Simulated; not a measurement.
## SbAs (honeycomb monolayer): the gap up the ladder of methods

Wanted: a ladder of band gaps for SbAs (honeycomb monolayer), cheapest first.

Method: density functionals, hybrids and G0W0, plane waves, PAW.

This is a report of a sequence of runs, with most program output left out.

### Step 1. Starting point

The cell holds 2 atoms: 1 As and 1 Sb. Cell: a = 3.831 Å, b = 3.831 Å, c = 26.200 Å, α = 90.0°, β = 90.0°, γ = 120.0°. Vacuum lies along c.

The structure was relaxed with PBE-D3(BJ). The runs that relaxed it are not among those shown. Spin-orbit coupling is left out unless a step names it. The Coulomb interaction is cut off across the vacuum.

### Step 2. PBE on the 6×6×1 mesh

The cheap functional maps the bands first; the places of the edges decide which points the dearer methods must see.

This step: DFT, PBE, plane waves, PAW; PAW set soft_1.

File input.yaml:

```yaml
crystal:
  lattice:
    - [3.8313664449, 0.0, 0.0]
    - [-1.9156832225, 3.3180606725, 0.0]
    - [0.0, 0.0, 26.2]
  atoms:
    - { symbol: As, position: [0.3333333333, 0.6666666667, 0.5289092242] }
    - { symbol: Sb, position: [0.6666666667, 0.3333333333, 0.4710907758] }
  periodic: [true, true, false]
kpoints:
  mp_grid: { grid: [6, 6, 1] }
  band_path:
    path:
      - [0, 0, 0]
      - [0.5, 0, 0]
      - [0.3333333333333, 0.3333333333333, 0]
      - [0, 0, 0]
    npoints: 10
hamiltonian:
  xc: pbe
  pseudopotentials: { kind: paw, paw: { folder: soft_1 } }
scf:
  occupations: { method: fermi_dirac, width: 0.02 }
  n_extra_bands: 4
output:
  eigenvalues: true
  forces: true
  stress: true
  write_density: true
  write_potential: true
  elf: true
  volumetric_format: npy
```

Run with:

```console
$ dft run input.yaml --threads 4 --pin off --max-ram 17510MiB --backend cpu --events-out ev --progress --plain --runs-dir out
```

It took 6.1 s on 4 threads of Arm Neoverse N1, shared host; peak memory 0.55 GiB.

Numbers from this step:

* filled bands: 15
* gap: 1.429 eV
* valence top at: Γ
* conduction bottom at: k = (0.000, 0.333, 0.000)
* least direct gap: 1.806 eV
* cell height: 26.20 Å
* thickness between outer atoms: 1.515 Å
* ionisation potential (top face): 5.230 eV
* electron affinity (top face): 3.801 eV

The gap is indirect, with the least direct gap 0.38 eV higher.

### Step 3. PBE+SOC on the 6×6×1 mesh

Spin-orbit coupling can split or shift the edges; a non-collinear run measures by how much.

This step: DFT, PBE with spin-orbit coupling, plane waves, PAW; PAW set soft_1.

input.yaml, the sections that differ from step 2:

```yaml
kpoints:
  mp_grid: { grid: [6, 6, 1] }
  band_path:
    path:
      - [0.0, 0.0, 0.0]
      - [0.5, 0.0, 0.0]
      - [0.3333333333, 0.3333333333, 0.0]
      - [0.0, 0.3333333333, 0.0]
    npoints: 1
hamiltonian:
  xc: pbe
  pseudopotentials: { kind: paw_fr, paw: { folder: soft_1 } }
scf:
  occupations: { method: fixed }
  n_extra_bands: 8
magnetization:
  noncollinear: true
  spin_orbit: true
# crystal, output: as in step 2
```

It took 20 s on 4 threads; peak memory 1.3 GiB; 75 s of CPU time.

This step gave:

| Quantity | Value |
| --- | --- |
| gap | 1.225 eV |
| valence top at | Γ |
| conduction bottom at | k = (0.000, 0.333, 0.000) |
| least direct gap | 1.608 eV |
| cell height | 26.20 Å |
| thickness between outer atoms | 1.515 Å |
| ionisation potential (top face) | 5.055 eV |
| electron affinity (top face) | 3.830 eV |

The gap stands −0.20 eV against PBE.

### Step 4. HSE06 on the 6×6×1 mesh

HSE06 mixes in a quarter of exact exchange at short range. Exchange couples all pairs of k points, which makes a full band path dear, so levels are read on the mesh and at chosen points.

This step: DFT, HSE06, plane waves, PAW; PAW set soft_1.

input.yaml, the sections that differ from step 3:

```yaml
hamiltonian:
  xc: hse06
  pseudopotentials: { kind: paw, paw: { folder: soft_1 } }
scf:
  occupations: { method: fixed }
  n_extra_bands: 4
output:
  eigenvalues: true
  write_density: true
  write_potential: true
  elf: true
  volumetric_format: npy
# crystal, kpoints: as in step 3
# magnetization: removed
```

It took 2.1 min on 4 threads; peak memory 4.2 GiB.

Numbers from this step:

```
gap                             : 1.982 eV
valence top at                  : Γ
conduction bottom at            : k = (0.000, 0.333, 0.000)
least direct gap                : 2.513 eV
ionisation potential (top face) : 5.649 eV
electron affinity (top face)    : 3.667 eV
```

The gap stands +0.55 eV against PBE.

### Step 5. G0W0@PBE, 6×6×1 mesh, 396 empty bands, screening to 65 eV, PAW set soft_1 files

G0W0 replaces the xc potential by the self-energy, built once from these orbitals. Only a window of levels is corrected, while the sums run over the empty bands that the input names. This step takes PAW set soft_1 files.

This step: G0W0 on PBE, plane waves, PAW; PAW set soft_1.

File input.yaml:

```yaml
crystal:
  lattice:
    - [3.8313664449, 0.0, 0.0]
    - [-1.9156832225, 3.3180606725, 0.0]
    - [0.0, 0.0, 26.2]
  atoms:
    - { symbol: As, position: [0.3333333333, 0.6666666667, 0.5289092242] }
    - { symbol: Sb, position: [0.6666666667, 0.3333333333, 0.4710907758] }
  periodic: [true, true, false]
kpoints:
  mp_grid: { grid: [6, 6, 1] }
hamiltonian:
  xc: pbe
  pseudopotentials: { kind: paw, paw: { folder: soft_1 } }
scf:
  occupations: { method: fixed }
  convergence: { dr2_threshold: 1.0e-10 }
gw:
  n_empty_bands: 396
  ecut_chi: 65.0
  qp_bands: [v2, c2]
  qp_kpoints: band_edges
  screening: { model: contour_deformation }
```

Run time: 4.9 min. Hardware: 4 threads; peak memory 3.8 GiB.

This step gave:

```
bands summed                                 : 411
plane waves in the screening matrix          : 425
G0W0 gap on the mesh                         : 2.192 eV
k of the valence top                         : 0, 0, 0
k of the conduction bottom                   : 0, 0.3333, 0
starting gap on the mesh                     : 1.429 eV
least direct G0W0 gap on the computed points : 2.756 eV
```

The gap on the mesh goes from 1.43 eV to 2.19 eV, a correction of +0.76 eV. Between the two edge states, bare exchange in place of the xc potential would open the gap by 4.53 eV, and correlation takes back 3.77 eV.

### Step 6. The ladder

Times are wall times on 4 threads of Arm Neoverse N1, shared host, good to a factor of about two. G0W0 rows are gaps on the mesh, lowered by the amount that the mesh misses the start's edges, a rough step that assumes the same correction there, and left as they are where G0W0 moved an edge. Each GW time includes its own self-consistent start, and the row with a band path holds that path's cost.

| level | mesh | empty bands, cutoff | gap (eV) | least direct gap (eV) | time |
| --- | --- | --- | --- | --- | --- |
| PBE | 6×6×1 | - | 1.43 | 1.81 | 6.1 s |
| PBE+SOC | 6×6×1 | - | 1.23 | 1.61 | 20 s |
| HSE06 | 6×6×1 | - | 1.98 | 2.51 | 2.1 min |
| G0W0@PBE | 6×6×1 | 396, 65 eV | 2.19 | - | 4.9 min |

### Step 7. What came out

| Item | Value |
| --- | --- |
| PBE | 1.43 eV |
| PBE+SOC | 1.23 eV |
| HSE06 | 1.98 eV |
| G0W0@PBE | 2.19 eV (411 bands) |
| how G0W0 is read | gap on the mesh, lowered by the amount that the mesh misses the start's edges, a rough step that assumes the same correction there |
| known limits | not at the basis limit; coarse mesh for a sheet; no spin-orbit coupling |

What this shows: The lowest rung within 0.25 eV of G0W0@PBE is HSE06 (1.98 eV). Of the functionals, HSE06 lies nearest G0W0@PBE (−0.21 eV), at 0.42 times its time. Spin-orbit coupling changes the PBE gap by −0.20 eV; only rows marked SOC hold it. Bands and cutoff are finite, so the gap is not at the basis limit. The miss can reach some tenths of an eV and take either sign; the mesh is an error of its own. The mesh in the plane is coarse for a sheet; gap and any exciton binding can still move on denser ones.

[Paths, hosts, dates, memory and timing lines, banners, echoed tables and standing remarks are left out of the program output.]

[Logs are printed without paths, hosts, clocks, repeated set-up lines and the standing remarks that a program may print on its own settings, such as how far it seeks lower states.]

[Runs of the session that timed out or met a known fault of the program may be left out.]

[Cells called generated may have been cut or substituted from an entry of the Crystallography Open Database or the Materials Project.]

[Hosts, paths, dates, database ids (printed as entryN), source tags and the programs' standing remarks are cut or masked in the printed files.]
